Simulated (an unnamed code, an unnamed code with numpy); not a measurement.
# Band extrema and thermoelectric coefficients of PbO (invented, zincblende type), part 2 of 2

Aim: where do the bands of PbO (invented, zincblende type) have their extrema, how heavy are electrons and holes, and what Seebeck coefficient follows?

unnamed code; DFT PBE, scalar-relativistic, plane waves, PAW; PAW set soft_1.

So far, gap on the ground-state mesh (eV): step 3 (rough relaxation) 0.526; step 4 (relaxation) 0.526; step 5 (tight relaxation) 0.528. The relaxed cell has a = 5.664 Å (conventional setting).

**6. Band mesh and path**

Transport needs the bands over the whole zone. They are solved at fixed density on 16×16×16 points, with empty bands.

input.yaml

```yaml
crystal:
  lattice:
    - [0.0, 2.8319886328, 2.8319886328]
    - [2.8319886328, 0.0, 2.8319886328]
    - [2.8319886328, 2.8319886328, 0.0]
  atoms:
    - { symbol: Pb, position: [0.0, 0.0, 0.0] }
    - { symbol: O, position: [0.75, 0.75, 0.75] }
kpoints:
  mp_grid: { grid: [12, 12, 12] }
  band_path:
    path:
      - [[0.0, 0.0, 0.0], [-0.5, -0.5, 0.0], [-0.375, -0.375, 0.25]]
      - [[-0.375, 0.0, 0.375], [0.0, 0.0, 0.0], [0.0, 0.0, 0.5], [-0.5, -0.25, 0.25], [-0.5, -0.5, 0.0]]
    npoints: 8
hamiltonian:
  xc: pbe
  pseudopotentials: { kind: paw, paw: { folder: soft_1 } }
scf:
  occupations: { method: gaussian, width: 0.01 }
  n_extra_bands: 8
output:
  eigenvalues: true
  boltztrap: { nscf_kmesh: [16, 16, 16] }
checkpoint:
  read: start.run
  write: ck
  compress: false
  write_wavefunctions: false
  write_every: 100000
```

The run is started by

```console
> dft run input.yaml --threads 4 --pin off --max-ram 10240MiB --backend cpu --events-out ev --progress --plain --runs-dir out
```

Numbers of over 12 decimals in the logs are rounded to 6 here.

Output:

```text
Warning: checkpoint.read: basis.xc_grid differs: saved 2, current 1 (points along each axis for each point of the dense box; where the key is left out runs that use forces, runs that use the stress, dielectric runs by a finite field, finite-displacement phonons, runs of phonons.displacement_patterns under a GGA or a meta-GGA, phonons by method: dfpt, dielectric runs by the response, runs on support functions, runs on [...]
[...]
Crystal: 2 atoms, lattice volume = 45.426 Å³
Basis set: ecut = 420 eV, 893 PW (Γ)
Bands: 18, of which v1, the nominal top of the filled ones, is band 10 counted from 1 (9 counted from 0)
Symmetry: 24 space group operations
[...]
k-points: 72 of 1728 (time reversal used)
[...]
SCF iter   1: F=—  HF=-12475.585178 eV  |F-HF|=—  |Δ(HF+E_count)|=         —  Δρ=9.92e-7  dr2=2.96e-10  ethr=1.46e-7  ⟨swp⟩=3.7  Hψ=12096  notcnv=0
eigensolver tolerance schedule: the retry pair's looser diagonalisation over-reported the residual by 98548.30 of it (diagonalisation noise at an unbounded share of the residual, at the tolerance the schedule requests for it); recorded, not acted on — ethr = c·dr2/N_el stays at c = 1.0e-1
[...]
SCF iter   2: F=-12475.585178 eV  HF=-12475.585178 eV  |F-HF|=1.12e-9  |Δ(HF+E_count)|=   3.23e-8  Δρ=1.78e-6  dr2=1.34e-9  ethr=1.48e-12  ⟨swp⟩=5.7  Hψ=4995  notcnv=0
SCF 1 converged in 2 iterations: F = -12475.585178 eV  dr2 = 1.34e-9
[...]
NSCF: frozen V_eff on 50 k-points
[...]
SCF converged after 2 iterations
Free energy (F): -12475.585178 eV
[...]
Internal energy: -12475.585178 eV  (E = F + TS)
E sigma→0 (E₀):  -12475.585178 eV
Fermi energy:    7.676094 eV
[...]
--- Band table (eV; the first three rows and the last of 72) ---
  k-point 0: bands = [... 6 lower, 0.5901, 5.2938, 5.2938, 5.2938, 12.5998, 12.5998, 12.5998, 15.3905, ... 4 higher]
  k-point 1: bands = [... 6 lower, 0.5380, 5.2616, 5.2616, 5.3177, 12.0169, 12.6312, 12.6312, 16.0527, ... 4 higher]
  k-point 2: bands = [... 6 lower, 0.3908, 5.1754, 5.1754, 5.3664, 11.0949, 12.7039, 12.7039, 16.7887, ... 4 higher]
  k-point 71: bands = [... 6 lower, -0.2580, 3.7706, 3.8319, 7.4123, 9.8852, 10.6546, 12.5658, 16.0591, ... 4 higher]
```

Wall time 2.9 s (4 threads of Arm Neoverse V2, shared host); peak memory 0.34 GiB; 11 s of CPU time.

Electronic bands along the path, in eV, zero at the Fermi level of the run; v1 is the highest filled band, c1 the lowest empty one:

| point | v3 | v2 | v1 | c1 | c2 | c3 |
| --- | --- | --- | --- | --- | --- | --- |
| Γ | -2.38 | -2.38 | -2.38 | 4.92 | 4.92 | 4.92 |
| halfway | -3.00 | -3.00 | -1.50 | 1.99 | 5.14 | 5.14 |
| X | -3.57 | -3.57 | -0.44 | 0.26 | 5.50 | 5.50 |
| halfway | -3.79 | -3.51 | -0.42 | 0.63 | 4.81 | 5.47 |
| U | -4.12 | -3.33 | -0.51 | 1.48 | 3.82 | 5.40 |
| jump to K | -4.12 | -3.33 | -0.51 | 1.48 | 3.82 | 5.40 |
| halfway | -3.31 | -2.63 | -1.70 | 2.56 | 4.22 | 5.25 |
| Γ | -2.38 | -2.38 | -2.38 | 4.92 | 4.92 | 4.92 |
| halfway | -2.61 | -2.61 | -2.29 | 2.72 | 5.09 | 5.09 |
| L | -2.83 | -2.83 | -2.40 | 2.19 | 5.12 | 5.12 |
| halfway | -3.92 | -3.14 | -1.00 | 2.30 | 3.50 | 5.19 |
| W | -3.91 | -3.84 | -0.26 | 2.21 | 2.98 | 4.89 |
| halfway | -3.75 | -3.71 | -0.35 | 0.94 | 4.49 | 5.08 |
| X | -3.57 | -3.57 | -0.44 | 0.26 | 5.50 | 5.50 |

The electronic bands as a text plot (rows in eV, shown from -4.2 to 4.9 only):

```
    4.7 |              ++        ++++   +                 +   +
    4.3 | +                     +    +              +        +
    3.9 |                ++              ++          +
    3.6 |  ++                 ++   ++                 +     +
    3.2 |                  +++             +           ++  +
    2.8 |    +                   ++         +            ++
    2.4 |                   +++++            +++     ++++
    2.1 |     ++           +                    +++++    +++
    1.7 |                                                   +
    1.3 |       ++       ++
    0.9 |         +     +                                    +
    0.5 |          ++ ++                                      ++
    0.2 |            +                                          +
   -0.2 |                                                ******
   -0.6 |          *********                           **      **
   -1.0 |       ***         **                        *
   -1.4 |     **              **                     *
   -1.7 |    *                  *                   *
   -2.1 |  **                    ****       *     **
   -2.5 |****                   ******************
   -2.9 |    ***            **** **          *********
   -3.2 |       ***      ***    *                 *** **
   -3.6 |          ******     **                     *  **  *****
   -4.0 |               ******                        *******
         Γ           X  U|K            Γ         L        W     X
```

On this path the gap is indirect, 0.53 eV, with the valence top at W and the conduction bottom at X. The least direct gap is 0.71 eV.

**7. Curvature at the band edges**

Central differences along 13 directions give the curvature at each extremum. Two step lengths are used, which the caption names.

input.yaml, the sections that differ from step 6:

```yaml
kpoints:
  mp_grid: { grid: [12, 12, 12] }
output:
  eigenvalues: true
  eigenstates:
    kpoints:
      - [0.0, -0.5, -0.5]
      - [0.0, -0.4963942, -0.4963942]
      - [0.0036058, -0.5, -0.4963942]
      - [0.0036058, -0.4963942, -0.5]
      - [0.002549686, -0.497450314, -0.494900629]
      - [-0.002549686, -0.497450314, -0.5]
      - [0.002549686, -0.494900629, -0.497450314]
      - [-0.002549686, -0.5, -0.497450314]
      [... 98 more points cut here ...]
# crystal, hamiltonian, scf, checkpoint: as in step 6
```

Output:

```text
[...]
Crystal: 2 atoms, lattice volume = 45.426 Å³
Basis set: ecut = 420 eV, 893 PW (Γ)
Bands: 18, of which v1, the nominal top of the filled ones, is band 10 counted from 1 (9 counted from 0)
Symmetry: 24 space group operations
[...]
k-points: 72 of 1728 (time reversal used)
[...]
SCF iter   2: F=-12475.585178 eV  HF=-12475.585178 eV  |F-HF|=1.12e-9  |Δ(HF+E_count)|=   3.23e-8  Δρ=1.78e-6  dr2=1.34e-9  ethr=1.48e-12  ⟨swp⟩=5.7  Hψ=4995  notcnv=0
SCF 1 converged in 2 iterations: F = -12475.585178 eV  dr2 = 1.34e-9
[...]
SCF converged after 2 iterations
Free energy (F): -12475.585178 eV
[...]
Internal energy: -12475.585178 eV  (E = F + TS)
E sigma→0 (E₀):  -12475.585178 eV
Fermi energy:    7.676094 eV
[...]
--- Band table (eV; the first three rows and the last of 72) ---
  k-point 0: bands = [... 6 lower, 0.5901, 5.2938, 5.2938, 5.2938, 12.5998, 12.5998, 12.5998, 15.3905, ... 4 higher]
  k-point 1: bands = [... 6 lower, 0.5380, 5.2616, 5.2616, 5.3177, 12.0169, 12.6312, 12.6312, 16.0527, ... 4 higher]
  k-point 2: bands = [... 6 lower, 0.3908, 5.1754, 5.1754, 5.3664, 11.0949, 12.7039, 12.7039, 16.7887, ... 4 higher]
  k-point 71: bands = [... 6 lower, -0.2580, 3.7706, 3.8319, 7.4123, 9.8852, 10.6546, 12.5658, 16.0591, ... 4 higher]
```

Run time: 2.5 s. Hardware: 4 threads; peak memory 0.34 GiB.

This step gave:

- gap: 0.5275 eV
- least direct gap at the extrema: 0.7079 eV

Principal masses from central differences at 0.008 and 0.03 1/Å; none where several bands meet, where no mass tensor could be fitted or where the gap at the point is too small for a parabola. Band extrema:

| band | point | k1 | k2 | k3 | valleys in the zone | degeneracy | E - E_VBM (eV) | direct gap there (eV) | m1 (m_e) | m2 (m_e) | m3 (m_e) | DOS mass of one valley (m_e) | conductivity mass (m_e) | non-parabolicity (1/eV) |
| --- | --- | --- | --- | --- | --- | --- | --- | --- | --- | --- | --- | --- | --- | --- |
| conduction | X | 0 | -0.5 | -0.5 | 3 | 1 | 0.5275 | 0.7079 | 0.39 | 0.391 | 0.391 | 0.391 | 0.391 | - |
| valence | W | 0.25 | -0.5 | -0.25 | 6 | 1 | 0 | 2.473 | 0.728 | 0.728 | 2.94 | 1.16 | 0.971 | - |

Cartesian directions of the cell. Directional masses, by row:

| band | point | branch from the edge | offset from the edge (eV) | m along 100 (m_e) | m along 010 (m_e) | m along 001 (m_e) | m along 110 (m_e) | m along 101 (m_e) | m along 011 (m_e) | m along 111 (m_e) |
| --- | --- | --- | --- | --- | --- | --- | --- | --- | --- | --- |
| conduction | X | 1 | 0 | 0.39 | 0.391 | 0.391 | 0.391 | 0.391 | 0.391 | 0.391 |
| valence | W | 1 | 0 | 0.728 | 2.96 | 0.728 | 1.16 | 0.727 | 1.16 | 0.974 |

The band alignment (eV, zero at the valence-band maximum):

|  | energy (eV) |
| --- | --- |
| conduction X | 0.53 |
| valence W | 0.00 |

The refined gap is 0.527 eV, within a few meV of the value on the ground-state mesh. Spin–orbit coupling is left out, and with these heavy atoms it can move the edges and change the masses.

**8. Boltzmann transport at constant relaxation time**

Boltzmann transport with one relaxation time: doping only moves the chemical potential, and τ drops out of the Seebeck and Hall coefficients.

This step: DFT PBE, scalar-relativistic, plane waves, PAW; PAW set soft_1 (unnamed code with numpy post-processing).

This step gave:

| Item | Value |
| --- | --- |
| hole density-of-states mass at 300 K | 3.98 m_e, all valleys |
| electron density-of-states mass at 300 K | 0.823 m_e, all valleys; rough where light |
| gap used | 0.5275 eV |

Rigid bands, constant relaxation time; rows that the mesh does not resolve are left out; x, y and z agree. Transport, by row, the first 40 of 48 rows:

| T (K) | doping (cm^-3, + holes) | mu - E_VBM (eV) | S x (uV/K) | sigma/tau x (1/(Ω m s)) | kappa_e/tau x (W/(m K s)) | S² sigma/tau x (W/(m K² s)) | R_H, B along z (cm³/C) | Lorenz number (1e-8 V²/K²) | conductivity mass (m_e) | minority/majority carriers | mean S with tau ~ 1/DOS (uV/K) |
| --- | --- | --- | --- | --- | --- | --- | --- | --- | --- | --- | --- |
| 300 | -1.00e21 | 0.9269 | -27.1 | 5.89e19 | 4.25e14 | 4.33e10 | -0.00621 | 2.41 | 0.478 | 5.30e-17 | -13.3 |
| 300 | -3.00e20 | 0.7138 | -56.3 | 1.94e19 | 1.34e14 | 6.15e10 | -0.0208 | 2.31 | 0.436 | 6.80e-13 | -34.3 |
| 300 | -1.00e20 | 0.6142 | -106.9 | 6.74e18 | 4.30e13 | 7.70e10 | -0.0622 | 2.13 | 0.418 | 9.60e-11 | -72.8 |
| 300 | -3.00e19 | 0.5535 | -187.4 | 2.06e18 | 1.22e13 | 7.25e10 | -0.208 | 1.97 | 0.41 | 3.30e-9 | -145 |
| 300 | -1.00e19 | 0.516 | -274.1 | 6.92e17 | 3.94e12 | 5.20e10 | -0.623 | 1.89 | 0.407 | 4.30e-8 | -228.1 |
| 300 | -3.00e18 | 0.4816 | -374.9 | 2.08e17 | 1.17e12 | 2.93e10 | -2.08 | 1.87 | 0.406 | 5.40e-7 | -327.2 |
| 300 | -1.00e18 | 0.4522 | -468.7 | 6.95e16 | 3.87e11 | 1.53e10 | -6.23 | 1.86 | 0.405 | 5.00e-6 | -420.5 |
| 300 | -1.00e17 | 0.3923 | -666.2 | 6.96e15 | 4.07e10 | 3.09e9 | -62.2 | 1.95 | 0.405 | 5.10e-4 | -618.2 |
| 300 | 1.00e17 | 0.1964 | 865.6 | 2.78e15 | 2.06e10 | 2.08e9 | 54 | 2.48 | 1.02 | 5.10e-4 | 784.8 |
| 300 | 1.00e18 | 0.1368 | 670 | 2.77e16 | 1.55e11 | 1.24e10 | 5.44 | 1.87 | 1.02 | 5.10e-6 | 614.7 |
| 300 | 3.00e18 | 0.1083 | 575.5 | 8.31e16 | 4.65e11 | 2.75e10 | 1.81 | 1.87 | 1.02 | 5.70e-7 | 520.4 |
| 300 | 1.00e19 | 0.0769 | 472 | 2.77e17 | 1.55e12 | 6.17e10 | 0.544 | 1.87 | 1.02 | 5.00e-8 | 417.1 |
| 300 | 3.00e19 | 0.0476 | 378.3 | 8.29e17 | 4.67e12 | 1.19e11 | 0.181 | 1.88 | 1.02 | 5.40e-9 | 323.7 |
| 300 | 1.00e20 | 0.0134 | 277.8 | 2.75e18 | 1.57e13 | 2.12e11 | 0.0542 | 1.9 | 1.03 | 4.30e-10 | 224.1 |
| 300 | 3.00e20 | -0.0234 | 191.8 | 8.11e18 | 4.78e13 | 2.98e11 | 0.018 | 1.97 | 1.04 | 3.50e-11 | 140.2 |
| 300 | 1.00e21 | -0.0803 | 112.9 | 2.57e19 | 1.61e14 | 3.27e11 | 0.00525 | 2.08 | 1.1 | 1.20e-12 | 66.1 |
| 600 | -1.00e21 | 0.9207 | -53.4 | 5.84e19 | 8.13e14 | 1.67e11 | -0.00622 | 2.32 | 0.482 | 1.10e-8 | -28.4 |
| 600 | -3.00e20 | 0.7018 | -105.8 | 1.91e19 | 2.43e14 | 2.13e11 | -0.0208 | 2.13 | 0.443 | 2.60e-6 | -70.3 |
| 600 | -1.00e20 | 0.5894 | -177.6 | 6.58e18 | 7.78e13 | 2.07e11 | -0.0623 | 1.97 | 0.429 | 6.90e-5 | -133.6 |
| 600 | -3.00e19 | 0.5058 | -271 | 2.00e18 | 2.36e13 | 1.47e11 | -0.207 | 1.96 | 0.423 | 0.0012 | -223.1 |
| 600 | -1.00e19 | 0.4433 | -356.8 | 6.80e17 | 1.05e13 | 8.66e10 | -0.61 | 2.58 | 0.419 | 0.012 | -312 |
| 600 | -3.00e18 | 0.3842 | -405.8 | 2.35e17 | 1.15e13 | 3.87e10 | -1.69 | 8.17 | - | 0.11 | -401.4 |
| 600 | -1.00e18 | 0.349 | -338.8 | 1.33e17 | 1.73e13 | 1.53e10 | -2.59 | 21.6 | - | 0.42 | -446.8 |
| 600 | -1.00e17 | 0.3288 | -217.8 | 1.05e17 | 2.13e13 | 4.97e9 | -2.67 | 33.9 | - | 0.91 | -461.6 |
| 600 | 1.00e17 | 0.3241 | -179.5 | 1.01e17 | 2.21e13 | 3.24e9 | -2.59 | 36.7 | - | 0.91 | -462.7 |
| 600 | 1.00e18 | 0.304 | 21.9 | 9.13e16 | 2.42e13 | 43800000 | -1.78 | 44.1 | - | 0.42 | -451 |
| 600 | 3.00e18 | 0.2693 | 358.8 | 1.08e17 | 2.07e13 | 1.40e10 | 0.0274 | 31.8 | - | 0.11 | -321.1 |
| 600 | 1.00e19 | 0.2122 | 522.1 | 2.59e17 | 1.07e13 | 7.06e10 | 0.429 | 6.92 | 1.1 | 0.012 | 183 |
| 600 | 3.00e19 | 0.1555 | 465.5 | 7.46e17 | 1.02e13 | 1.62e11 | 0.169 | 2.28 | 1.14 | 0.0014 | 368.7 |
| 600 | 1.00e20 | 0.0914 | 367.3 | 2.46e18 | 2.53e13 | 3.32e11 | 0.0517 | 1.71 | 1.14 | 1.20e-4 | 311.4 |
| 600 | 3.00e20 | 0.0293 | 275.8 | 7.30e18 | 7.32e13 | 5.55e11 | 0.0171 | 1.67 | 1.16 | 1.20e-5 | 225.8 |
| 600 | 1.00e21 | -0.0502 | 180.6 | 2.34e19 | 2.39e14 | 7.62e11 | 0.00498 | 1.7 | 1.21 | 7.70e-7 | 139.6 |
| 900 | -1.00e21 | 0.9102 | -78.4 | 5.77e19 | 1.15e15 | 3.55e11 | -0.00623 | 2.22 | 0.488 | 9.50e-6 | -44.5 |
| 900 | -3.00e20 | 0.6803 | -145.2 | 1.87e19 | 3.44e14 | 3.94e11 | -0.0208 | 2.05 | 0.453 | 6.10e-4 | -102.3 |
| 900 | -1.00e20 | 0.5501 | -221.6 | 6.48e18 | 1.33e14 | 3.18e11 | -0.0613 | 2.28 | 0.439 | 0.0098 | -176.3 |
| 900 | -3.00e19 | 0.4485 | -277.7 | 2.26e18 | 1.11e14 | 1.74e11 | -0.17 | 5.44 | - | 0.11 | -260.2 |
| 900 | -1.00e19 | 0.3934 | -240.2 | 1.30e18 | 1.54e14 | 7.48e10 | -0.261 | 13.2 | - | 0.43 | -305.8 |
| 900 | -3.00e18 | 0.3698 | -182.6 | 1.07e18 | 1.79e14 | 3.57e10 | -0.276 | 18.6 | - | 0.77 | -320.5 |
| 900 | -1.00e18 | 0.363 | -159.4 | 1.02e18 | 1.86e14 | 2.60e10 | -0.274 | 20.2 | - | 0.92 | -323.8 |
| 900 | -1.00e17 | 0.3598 | -148.1 | 1.00e18 | 1.89e14 | 2.20e10 | -0.272 | 21 | - | 0.99 | -325 |

Mean of the diagonal. Table of Seebeck coefficient by p-type doping:

| p-type doping (cm^-3) | 300 K (μV/K) | 600 K (μV/K) | 900 K (μV/K) |
| --- | --- | --- | --- |
| 1.0e17 | 866 | -180 | -146 |
| 1.0e18 | 670 | 21.9 | -133 |
| 3.0e18 | 576 | 359 | -105 |
| 1.0e19 | 472 | 522 | 6.2 |
| 3.0e19 | 378 | 466 | 254 |
| 1.0e20 | 278 | 367 | 376 |
| 3.0e20 | 192 | 276 | 315 |
| 1.0e21 | 113 | 181 | 219 |

The density of states has structure finer than the step of the table below, so its rows give means over 0.2 eV, whole bins alone (the curve runs from -1.5 to 2.02 eV). Peaks (eV: height): -0.18: 1.77.

The density of states by energy, zero at the valence-band maximum; means over each step:

energy (eV), density of states (states/eV/cell) and a bar:
```
     -1.4       0.87 ##################
     -1.2       0.93 ####################
     -1.0       1.01 #####################
     -0.8       1.08 #######################
     -0.6       1.16 #########################
     -0.4       1.29 ###########################
     -0.2       1.42 ##############################
      0.0       0.27 ######
      0.2       0.00 
      0.4       0.00 
      0.6       0.06 #
      0.8       0.14 ###
      1.0       0.21 ####
      1.2       0.28 ######
      1.4       0.35 #######
      1.6       0.44 #########
      1.8       0.54 ###########
```

The hot, lightly doped rows show conduction by both carriers. Its onset is set by the gap, which a semilocal level does not get right.

Settings: bands on 16×16×16 points, 940 star functions (5 a point), sums on 99×99×99; no shift of the gap.

The thermal density-of-states mass of electrons, 0.82 mₑ, agrees with 0.81 mₑ from the curvature and the valley count.

**9. What came out**

```yaml
gap: 0.527 eV, indirect
valence_band_maximum: W
conduction_band_minimum: X
electron_masses_m: 0.39, 0.391, 0.391
electron_valleys: 3
hole_masses_m: 0.728, 0.728, 2.94
hole_valleys: 6
seebeck_coefficient_at_300_k_n_type_1e19_cm_minus3_x_y_z: -274, -274, -274 µV/K
seebeck_coefficient_at_300_k_p_type_1e19_cm_minus3_x_y_z: 472, 472, 472 µV/K
```

What this shows: PbO (invented, zincblende type) has an indirect gap of 0.53 eV at this level, from W to X, with conductivity masses of 0.39 mₑ (from the curvature) for electrons and 0.97 mₑ for holes. The conduction valley is nearly isotropic. At 1e20 cm⁻³ and 300 K the power factor over τ is larger for holes, by a factor of 2.8; equal relaxation times are assumed, which favours heavy bands. At low doping and high temperature, carriers excited across this gap cut the Seebeck coefficient and raise the Lorenz number. Between 1e17 and 1e18 cm⁻³ the Seebeck coefficient of holes falls by 196 µV/K, the (k/e) ln 10 = 198 µV/K a decade of a non-degenerate gas. Semilocal functionals usually give gaps that are too small, and light masses that are too light along with them. Spin–orbit coupling is left out, which can shift and split bands of the heavier elements. The structure was built on a prototype and is not known to exist; its stability against other structures was not tested.

[Launcher and loader lines and one remark on files are left out of these logs.]

[Logs are printed without paths, hosts, clocks, repeated set-up lines and the standing remarks that a program may print on its own settings, such as how far it seeks lower states.]

[Hosts, paths, dates, database ids (printed as entryN), source tags and the programs' standing remarks are cut or masked in the printed files.]
